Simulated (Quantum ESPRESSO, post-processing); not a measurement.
# 2H-CrSe2, 1 layer: vacuum convergence, part 2 of 2

Which setting serves for 2H-CrSe2, 1 layer? The runs below step through one kind of setting.

Quantum ESPRESSO 7.5; plane-wave DFT, PBE, SSSP efficiency pseudopotentials.

So far. Step 3 (Electrostatic potential): Inside the slab this potential holds the local part of the pseudopotentials, which can be repulsive at the nuclei; only its value in the vacuum has a meaning of its own. Step 5 (Electrostatic potential): Counted from each run's own zero (the valence top), the vacuum level differs from the first run's by -0 meV.

### Step 6. Ground state: 14 Å of vacuum

c4.in

```
&control
  prefix = 'c4'
  outdir = './out'
  pseudo_dir = './pseudo'
  calculation = 'scf'
  tprnfor = .true.
/
&system
  ibrav = 0
  nat = 3
  ntyp = 2
  ecutwfc = 45
  ecutrho = 360
  occupations = 'smearing'
  smearing = 'fd'
  degauss = 0.004
/
&electrons
  conv_thr = 1e-07
  mixing_beta = 0.4
  electron_maxstep = 120
  mixing_mode = 'local-TF'
/
ATOMIC_SPECIES
  Se  78.9710  Se_pbe_v1.uspp.F.UPF
  Cr  51.9961  cr_pbe_v1.5.uspp.F.UPF
CELL_PARAMETERS angstrom
  3.21000000000000 0.00000000000000 0.00000000000000
  -1.60500000000000 2.77994154614805 0.00000000000000
  0.00000000000000 0.00000000000000 17.26872513374863
ATOMIC_POSITIONS crystal
  Se  0.333333333333 0.666666666667 0.405357080258
  Cr  0.000000000000 0.000000000000 0.500000000000
  Se  0.333333333333 0.666666666667 0.594642919742
K_POINTS automatic
  12 12 1 0 0 0
```

Launch:

```
$ OMP_NUM_THREADS=1 mpirun -n 4 pw.x -nk 4 -in c4.in > c4.out
```

Output:

```text
[banner, memory and clock lines left out]
Program PWSCF v.7.5 starts
[...]
Message from routine setup:
[...]
number of electrons       =        26.00
     number of Kohn-Sham states=           17
     kinetic-energy cutoff     =      45.0000  Ry
     charge density cutoff     =     360.0000  Ry
[...]
number of k points=    19  Fermi-Dirac smearing, width (Ry)=  0.0040
[...]
Dense  grid:   120089 G-vectors     FFT dimensions: (  40,  40, 200)
[...]
negative rho (up, down):  1.288E-03 0.000E+00
     Starting wfcs are   18 randomized atomic wfcs
[...]
negative rho (up, down):  1.113E-03 0.000E+00
[...]
estimated scf accuracy    <       0.60834924 Ry
[...]
negative rho (up, down):  1.077E-03 0.000E+00
[...]
estimated scf accuracy    <       0.38330015 Ry
[...]
negative rho (up, down):  9.910E-04 0.000E+00
[...]
estimated scf accuracy    <       0.24202516 Ry
[...]
negative rho (up, down):  1.039E-03 0.000E+00
[...]
estimated scf accuracy    <       0.01482079 Ry
[...]
negative rho (up, down):  1.021E-03 0.000E+00
[...]
estimated scf accuracy    <       0.02459050 Ry
[...]
negative rho (up, down):  1.024E-03 0.000E+00
[...]
estimated scf accuracy    <       0.01464044 Ry
[...]
negative rho (up, down):  1.007E-03 0.000E+00
[...]
estimated scf accuracy    <       0.00252171 Ry
[...]
negative rho (up, down):  2.807E-03 0.000E+00
[...]
estimated scf accuracy    <       0.01880360 Ry
[...]
negative rho (up, down):  3.460E-03 0.000E+00
[...]
estimated scf accuracy    <       0.00203520 Ry
[...]
negative rho (up, down):  2.731E-03 0.000E+00
[...]
estimated scf accuracy    <       0.00221360 Ry
[...]
negative rho (up, down):  1.372E-03 0.000E+00
[...]
estimated scf accuracy    <       0.00003522 Ry
[...]
negative rho (up, down):  1.198E-03 0.000E+00
[...]
estimated scf accuracy    <       0.00000352 Ry
[...]
negative rho (up, down):  1.197E-03 0.000E+00
[...]
estimated scf accuracy    <       0.00000314 Ry
[...]
negative rho (up, down):  1.203E-03 0.000E+00
[...]
estimated scf accuracy    <       0.00000012 Ry
[...]
negative rho (up, down):  1.205E-03 0.000E+00
[...]
the Fermi energy is     0.5365 ev
!    total energy              =    -262.80114960 Ry
     estimated scf accuracy    <          6.7E-09 Ry
     smearing contrib. (-TS)   =      -0.00000407 Ry
     internal energy E=F+TS    =    -262.80114552 Ry
[...]
one-electron contribution =    -922.75528896 Ry
     hartree contribution      =     463.13927215 Ry
     xc contribution           =     -81.80013724 Ry
     ewald contribution        =     278.61500852 Ry
     convergence has been achieved in  15 iterations
     negative rho (up, down):  1.205E-03 0.000E+00
[...]
Total force =     0.048525     Total SCF correction =     0.000092
[...]
```

Run time: 20 s. Hardware: 4 MPI ranks of Intel Xeon Platinum 8488C (Sapphire Rapids), shared host; peak memory 0.79 GiB; 79 s of CPU time.

This step gave:

* Fermi energy: 0.5365 eV
* valence top, on the run's zero: 0.1526 eV
* conduction bottom, on the run's zero: 0.9344 eV
* gap by band count: 0.7818 eV

The program's own clock; routines nest. Time by routine:

| routine | wall time (s) | calls |
| --- | --- | --- |
| PWSCF | 19.2 | 1 |
| electrons | 16.23 | 1 |
| c_bands | 5.35 | 15 |
| cegterg | 4.42 | 75 |
| sum_band | 3.84 | 15 |
| h_psi | 3.65 | 290 |
| newd | 3.03 | 16 |
| vloc_psi | 2.97 | 290 |
| fftw | 2.87 | 7831 |
| mix_rho | 2.47 | 15 |
| init_run | 2.33 | 1 |
| v_of_rho | 1.69 | 16 |
| ffts | 1.36 | 1569 |
| fft | 1.17 | 217 |

### Step 7. Electrostatic potential

c4.pot.in

```
&inputpp
  prefix = 'c4'
  outdir = './out'
  filplot = 'c4.pot.dat'
  plot_num = 11
/
```

Launch:

```
$ OMP_NUM_THREADS=1 mpirun -n 4 pp.x -in c4.pot.in > c4.pot.out
```

The job ended after 1.7 s (4 MPI ranks; peak memory 0.13 GiB; 5.9 s of CPU time).

Counted from each run's own zero (the valence top), the vacuum level differs from the first run's by -1 meV.

### Step 8. Self-consistent run: 12 Å of vacuum

c6.in, as its differences from the input of step 6:

```diff
@@ -1,3 +1,3 @@
 &control
-  prefix = 'c4'
+  prefix = 'c6'
   outdir = './out'
@@ -29,7 +29,7 @@
   -1.60500000000000 2.77994154614805 0.00000000000000
-  0.00000000000000 0.00000000000000 17.26872513374863
+  0.00000000000000 0.00000000000000 15.26872513374863
 ATOMIC_POSITIONS crystal
-  Se  0.333333333333 0.666666666667 0.405357080258
+  Se  0.333333333333 0.666666666667 0.392960116018
   Cr  0.000000000000 0.000000000000 0.500000000000
-  Se  0.333333333333 0.666666666667 0.594642919742
+  Se  0.333333333333 0.666666666667 0.607039883982
 K_POINTS automatic
```

Launch:

```
$ OMP_NUM_THREADS=1 mpirun -n 4 pw.x -nk 4 -in c6.in > c6.out
```

Output:

```text
[banner, memory and clock lines left out]
Program PWSCF v.7.5 starts
[...]
Message from routine setup:
[...]
number of electrons       =        26.00
     number of Kohn-Sham states=           17
     kinetic-energy cutoff     =      45.0000  Ry
     charge density cutoff     =     360.0000  Ry
[...]
number of k points=    19  Fermi-Dirac smearing, width (Ry)=  0.0040
[...]
Dense  grid:   106135 G-vectors     FFT dimensions: (  40,  40, 180)
[...]
negative rho (up, down):  1.196E-03 0.000E+00
     Starting wfcs are   18 randomized atomic wfcs
[...]
negative rho (up, down):  1.169E-03 0.000E+00
[...]
estimated scf accuracy    <       0.61345367 Ry
[...]
negative rho (up, down):  1.106E-03 0.000E+00
[...]
estimated scf accuracy    <       0.38735589 Ry
[...]
negative rho (up, down):  9.386E-04 0.000E+00
[...]
estimated scf accuracy    <       0.24222387 Ry
[...]
negative rho (up, down):  1.020E-03 0.000E+00
[...]
estimated scf accuracy    <       0.01404144 Ry
[...]
negative rho (up, down):  1.001E-03 0.000E+00
[...]
estimated scf accuracy    <       0.02290654 Ry
[...]
negative rho (up, down):  1.011E-03 0.000E+00
[...]
estimated scf accuracy    <       0.01185057 Ry
[...]
negative rho (up, down):  9.802E-04 0.000E+00
[...]
estimated scf accuracy    <       0.00283382 Ry
[...]
negative rho (up, down):  1.151E-03 0.000E+00
[...]
estimated scf accuracy    <       0.01565548 Ry
[...]
negative rho (up, down):  1.326E-03 0.000E+00
[...]
estimated scf accuracy    <       0.00132053 Ry
[...]
negative rho (up, down):  1.221E-03 0.000E+00
[...]
estimated scf accuracy    <       0.00104976 Ry
[...]
negative rho (up, down):  1.069E-03 0.000E+00
[...]
estimated scf accuracy    <       0.00001069 Ry
[...]
negative rho (up, down):  1.085E-03 0.000E+00
[...]
estimated scf accuracy    <       0.00000544 Ry
[...]
negative rho (up, down):  1.131E-03 0.000E+00
[...]
estimated scf accuracy    <       0.00000052 Ry
[...]
negative rho (up, down):  1.128E-03 0.000E+00
[...]
the Fermi energy is     1.2302 ev
!    total energy              =    -262.80114947 Ry
     estimated scf accuracy    <       0.00000002 Ry
     smearing contrib. (-TS)   =      -0.00000407 Ry
     internal energy E=F+TS    =    -262.80114540 Ry
[...]
one-electron contribution =    -765.58510872 Ry
     hartree contribution      =     385.21692043 Ry
     xc contribution           =     -81.79999252 Ry
     ewald contribution        =     199.36703541 Ry
     convergence has been achieved in  14 iterations
     negative rho (up, down):  1.128E-03 0.000E+00
[...]
Total force =     0.048523     Total SCF correction =     0.000282
[...]
```

Wall time 16 s (4 MPI ranks); peak memory 0.71 GiB; 64 s of CPU time.

This step gave:

* Fermi energy: 1.230 eV
* valence top, on the run's zero: 0.8462 eV
* conduction bottom, on the run's zero: 1.628 eV
* gap by band count: 0.7819 eV

The program's own clock; routines nest. Time by routine:

```
  routine  wall time (s)  calls
    PWSCF          15.41      1
electrons          13.22      1
  c_bands            4.3     14
  cegterg           3.61     70
 sum_band           3.18     14
    h_psi           2.76    261
     newd           2.54     15
 vloc_psi            2.2    261
     fftw           2.14   7312
  mix_rho           1.91     14
 init_run           1.68      1
 v_of_rho           1.42     15
      fft           1.28    204
   hinit0           1.04      1
```

### Step 9. Electrostatic potential

c6.pot.in

```
&inputpp
  prefix = 'c6'
  outdir = './out'
  filplot = 'c6.pot.dat'
  plot_num = 11
/
```

Launch:

```
$ OMP_NUM_THREADS=1 mpirun -n 4 pp.x -in c6.pot.in > c6.pot.out
```

Run time: 1.7 s. Hardware: 4 MPI ranks; peak memory 0.13 GiB; 5.9 s of CPU time.

Counted from each run's own zero (the valence top), the vacuum level differs from the first run's by -0 meV.

### Step 10. Ground state: 10 Å of vacuum

c8.in, as its differences from the input of step 8:

```diff
@@ -1,3 +1,3 @@
 &control
-  prefix = 'c6'
+  prefix = 'c8'
   outdir = './out'
@@ -29,7 +29,7 @@
   -1.60500000000000 2.77994154614805 0.00000000000000
-  0.00000000000000 0.00000000000000 15.26872513374863
+  0.00000000000000 0.00000000000000 13.26872513374863
 ATOMIC_POSITIONS crystal
-  Se  0.333333333333 0.666666666667 0.392960116018
+  Se  0.333333333333 0.666666666667 0.376825953481
   Cr  0.000000000000 0.000000000000 0.500000000000
-  Se  0.333333333333 0.666666666667 0.607039883982
+  Se  0.333333333333 0.666666666667 0.623174046519
 K_POINTS automatic
```

Launch:

```
$ OMP_NUM_THREADS=1 mpirun -n 4 pw.x -nk 4 -in c8.in > c8.out
```

Output:

```text
[banner, memory and clock lines left out]
Program PWSCF v.7.5 starts
[...]
Message from routine setup:
[...]
number of electrons       =        26.00
     number of Kohn-Sham states=           17
     kinetic-energy cutoff     =      45.0000  Ry
     charge density cutoff     =     360.0000  Ry
[...]
number of k points=    19  Fermi-Dirac smearing, width (Ry)=  0.0040
[...]
Dense  grid:    92095 G-vectors     FFT dimensions: (  40,  40, 160)
[...]
negative rho (up, down):  1.083E-03 0.000E+00
     Starting wfcs are   18 randomized atomic wfcs
[...]
negative rho (up, down):  1.059E-03 0.000E+00
[...]
estimated scf accuracy    <       0.61193183 Ry
[...]
negative rho (up, down):  1.027E-03 0.000E+00
[...]
estimated scf accuracy    <       0.38316896 Ry
[...]
negative rho (up, down):  9.427E-04 0.000E+00
[...]
estimated scf accuracy    <       0.24170940 Ry
[...]
negative rho (up, down):  9.965E-04 0.000E+00
[...]
estimated scf accuracy    <       0.01424514 Ry
[...]
negative rho (up, down):  9.872E-04 0.000E+00
[...]
estimated scf accuracy    <       0.02478933 Ry
[...]
negative rho (up, down):  9.877E-04 0.000E+00
[...]
estimated scf accuracy    <       0.01391463 Ry
[...]
negative rho (up, down):  9.639E-04 0.000E+00
[...]
estimated scf accuracy    <       0.00255123 Ry
[...]
negative rho (up, down):  9.804E-04 0.000E+00
[...]
estimated scf accuracy    <       0.01313609 Ry
[...]
negative rho (up, down):  9.820E-04 0.000E+00
[...]
estimated scf accuracy    <       0.00086347 Ry
[...]
negative rho (up, down):  9.842E-04 0.000E+00
[...]
estimated scf accuracy    <       0.00015883 Ry
[...]
negative rho (up, down):  9.936E-04 0.000E+00
[...]
estimated scf accuracy    <       0.00000429 Ry
[...]
negative rho (up, down):  1.015E-03 0.000E+00
[...]
estimated scf accuracy    <       0.00000327 Ry
[...]
negative rho (up, down):  1.037E-03 0.000E+00
[...]
estimated scf accuracy    <       0.00000023 Ry
[...]
negative rho (up, down):  1.035E-03 0.000E+00
[...]
the Fermi energy is     2.1337 ev
!    total energy              =    -262.80114502 Ry
     estimated scf accuracy    <       0.00000003 Ry
     smearing contrib. (-TS)   =      -0.00000407 Ry
     internal energy E=F+TS    =    -262.80114095 Ry
[...]
one-electron contribution =    -611.65469299 Ry
     hartree contribution      =     309.11434193 Ry
     xc contribution           =     -81.79995388 Ry
     ewald contribution        =     121.53916400 Ry
     convergence has been achieved in  14 iterations
     negative rho (up, down):  1.035E-03 0.000E+00
[...]
Total force =     0.048528     Total SCF correction =     0.000250
[...]
```

Wall time 14 s (4 MPI ranks); peak memory 0.65 GiB.

Numbers from this step:

| Item | Value |
| --- | --- |
| free energy | -3575.5917 eV |
| Fermi energy | 2.134 eV |
| valence top, on the run's zero | 1.750 eV |
| conduction bottom, on the run's zero | 2.532 eV |

The program's own clock; routines nest. Time by routine:

| routine | wall time (s) | calls |
| --- | --- | --- |
| PWSCF | 13.44 | 1 |
| electrons | 11.15 | 1 |
| c_bands | 3.68 | 14 |
| cegterg | 3.14 | 70 |
| sum_band | 2.69 | 14 |
| h_psi | 2.49 | 263 |
| newd | 2.08 | 15 |
| vloc_psi | 2.01 | 263 |
| fftw | 1.96 | 7440 |
| init_run | 1.83 | 1 |
| mix_rho | 1.57 | 14 |
| v_of_rho | 1.26 | 15 |
| fft | 1.1 | 204 |
| hinit0 | 0.93 | 1 |

### Step 11. Electrostatic potential

c8.pot.in

```
&inputpp
  prefix = 'c8'
  outdir = './out'
  filplot = 'c8.pot.dat'
  plot_num = 11
/
```

Launch:

```
$ OMP_NUM_THREADS=1 mpirun -n 4 pp.x -in c8.pot.in > c8.pot.out
```

Elapsed: 1.6 s, on 4 MPI ranks; peak memory 0.13 GiB.

This step gave:

```
potential in the middle of the vacuum, over the valence top : 5.144 eV
```

Counted from each run's own zero (the valence top), the vacuum level differs from the first run's by -1 meV.

### Step 12. Ground state: 8 Å of vacuum

c10.in, as its differences from the input of step 10:

```diff
@@ -1,3 +1,3 @@
 &control
-  prefix = 'c8'
+  prefix = 'c10'
   outdir = './out'
@@ -29,7 +29,7 @@
   -1.60500000000000 2.77994154614805 0.00000000000000
-  0.00000000000000 0.00000000000000 13.26872513374863
+  0.00000000000000 0.00000000000000 11.26872513374863
 ATOMIC_POSITIONS crystal
-  Se  0.333333333333 0.666666666667 0.376825953481
+  Se  0.333333333333 0.666666666667 0.354964732259
   Cr  0.000000000000 0.000000000000 0.500000000000
-  Se  0.333333333333 0.666666666667 0.623174046519
+  Se  0.333333333333 0.666666666667 0.645035267741
 K_POINTS automatic
```

Launch:

```
$ OMP_NUM_THREADS=1 mpirun -n 4 pw.x -nk 4 -in c10.in > c10.out
```

Output:

```text
[banner, memory and clock lines left out]
Program PWSCF v.7.5 starts
[...]
Message from routine setup:
[...]
number of electrons       =        26.00
     number of Kohn-Sham states=           17
     kinetic-energy cutoff     =      45.0000  Ry
     charge density cutoff     =     360.0000  Ry
[...]
number of k points=    19  Fermi-Dirac smearing, width (Ry)=  0.0040
[...]
Dense  grid:    78357 G-vectors     FFT dimensions: (  40,  40, 135)
[...]
negative rho (up, down):  1.096E-03 0.000E+00
     Starting wfcs are   18 randomized atomic wfcs
[...]
negative rho (up, down):  1.199E-03 0.000E+00
[...]
estimated scf accuracy    <       0.61823972 Ry
[...]
negative rho (up, down):  1.145E-03 0.000E+00
[...]
estimated scf accuracy    <       0.37944362 Ry
[...]
negative rho (up, down):  1.015E-03 0.000E+00
[...]
estimated scf accuracy    <       0.23671153 Ry
[...]
negative rho (up, down):  1.105E-03 0.000E+00
[...]
estimated scf accuracy    <       0.01330450 Ry
[...]
negative rho (up, down):  1.075E-03 0.000E+00
[...]
estimated scf accuracy    <       0.02360154 Ry
[...]
negative rho (up, down):  1.084E-03 0.000E+00
[...]
estimated scf accuracy    <       0.01356983 Ry
[...]
negative rho (up, down):  1.049E-03 0.000E+00
[...]
estimated scf accuracy    <       0.00200477 Ry
[...]
negative rho (up, down):  1.073E-03 0.000E+00
[...]
estimated scf accuracy    <       0.00658064 Ry
[...]
negative rho (up, down):  1.073E-03 0.000E+00
[...]
estimated scf accuracy    <       0.00025131 Ry
[...]
negative rho (up, down):  1.075E-03 0.000E+00
[...]
estimated scf accuracy    <       0.00002803 Ry
[...]
negative rho (up, down):  1.075E-03 0.000E+00
[...]
estimated scf accuracy    <       0.00000190 Ry
[...]
negative rho (up, down):  1.074E-03 0.000E+00
[...]
estimated scf accuracy    <       0.00000086 Ry
[...]
negative rho (up, down):  1.073E-03 0.000E+00
[...]
estimated scf accuracy    <       0.00000017 Ry
[...]
negative rho (up, down):  1.074E-03 0.000E+00
[...]
the Fermi energy is     3.3600 ev
!    total energy              =    -262.80106208 Ry
     estimated scf accuracy    <          4.7E-09 Ry
     smearing contrib. (-TS)   =      -0.00000408 Ry
     internal energy E=F+TS    =    -262.80105800 Ry
[...]
one-electron contribution =    -462.69438391 Ry
     hartree contribution      =     235.80609273 Ry
     xc contribution           =     -81.80029104 Ry
     ewald contribution        =      45.88752422 Ry
     convergence has been achieved in  14 iterations
     negative rho (up, down):  1.074E-03 0.000E+00
[...]
Total force =     0.048519     Total SCF correction =     0.000057
[...]
```

Elapsed: 12 s, on 4 MPI ranks; peak memory 0.58 GiB; 47 s of CPU time.

Read from the output:

* free energy: -3575.5906 eV
* Fermi energy: 3.36 eV
* valence top, on the run's zero: 2.976 eV
* conduction bottom, on the run's zero: 3.758 eV

The program's own clock; routines nest. Time by routine:

```csv
routine,wall time (s),calls
PWSCF,11.27,1
electrons,9.16,1
c_bands,3.1,14
cegterg,2.62,70
sum_band,2.36,14
h_psi,2.2,267
vloc_psi,1.81,267
fftw,1.79,7232
newd,1.72,15
init_run,1.61,1
v_of_rho,1.05,15
mix_rho,1.03,14
ffts,0.76,1096
fft,0.69,204
```

### Step 13. Electrostatic potential

c10.pot.in

```
&inputpp
  prefix = 'c10'
  outdir = './out'
  filplot = 'c10.pot.dat'
  plot_num = 11
/
```

Launch:

```
$ OMP_NUM_THREADS=1 mpirun -n 4 pp.x -in c10.pot.in > c10.pot.out
```

Elapsed: 1.5 s, on 4 MPI ranks; peak memory 0.13 GiB; 5.1 s of CPU time.

Numbers from this step:

```
potential in the middle of the vacuum, over the valence top : 5.136 eV
```

Counted from each run's own zero (the valence top), the vacuum level differs from the first run's by -10 meV.

### Step 14. The series side by side

All levels:

```
         level  vacuum level over the valence top (eV)  its change from the first (meV)  energy from the first (meV an atom)  SCF iterations  wall time (s)  peak memory (GiB)  CPU time (s)
24 Å of vacuum                                   5.146                                0                                    0              17           45.2               1.11         177.7
18 Å of vacuum                                   5.145                           -0.499                             -7.03e-4              15          30.24               0.91         106.7
14 Å of vacuum                                   5.145                          -0.5862                            -0.001837              15          19.88               0.79         78.68
12 Å of vacuum                                   5.145                          -0.4977                            -0.001247              14          16.12               0.71         63.53
10 Å of vacuum                                   5.144                           -1.331                              0.01893              14          14.13               0.65         55.65
 8 Å of vacuum                                   5.136                           -9.981                               0.3951              14          11.95               0.58         46.94
```

### Step 15. Summary of results

```json
{"vacuum level over the valence top, 24 Å of vacuum": "5.146 eV", "cheapest step of the main series that, with all steps before it, keeps the vacuum level within 20 meV of the first": "8 Å of vacuum: -10 meV, 47 s of CPU time against 3 min", "setting with the largest shift of the level": "8 Å of vacuum: -10 meV"}
```

In words: The cheapest step of the main series that, with all steps before it, keeps the vacuum level within 20 meV of the first is 8 Å of vacuum: -10 meV, 47 s of CPU time against 3 min. Over the series the energy moves by up to 0.395 meV an atom and the vacuum level by up to 10 meV. The level is read in the middle of the vacuum, where a short gap still holds the tails of both faces. The times come from a shared host and are rough. Peak memory is sampled during the run and can miss the peak. The geometry is as built, not relaxed.

[Logs are printed without paths, hosts, clocks, repeated set-up lines and the standing remarks that a program may print on its own settings, such as how far it seeks lower states.]

[Hosts, paths, dates, database ids (printed as entryN), source tags and the programs' standing remarks are cut or masked in the printed files.]

[Maps of the electrostatic potential energy from the unnamed code leave out the sawtooth potential of an applied field or a dipole correction, so their vacuum need not be flat; planar profiles and work functions include it.]
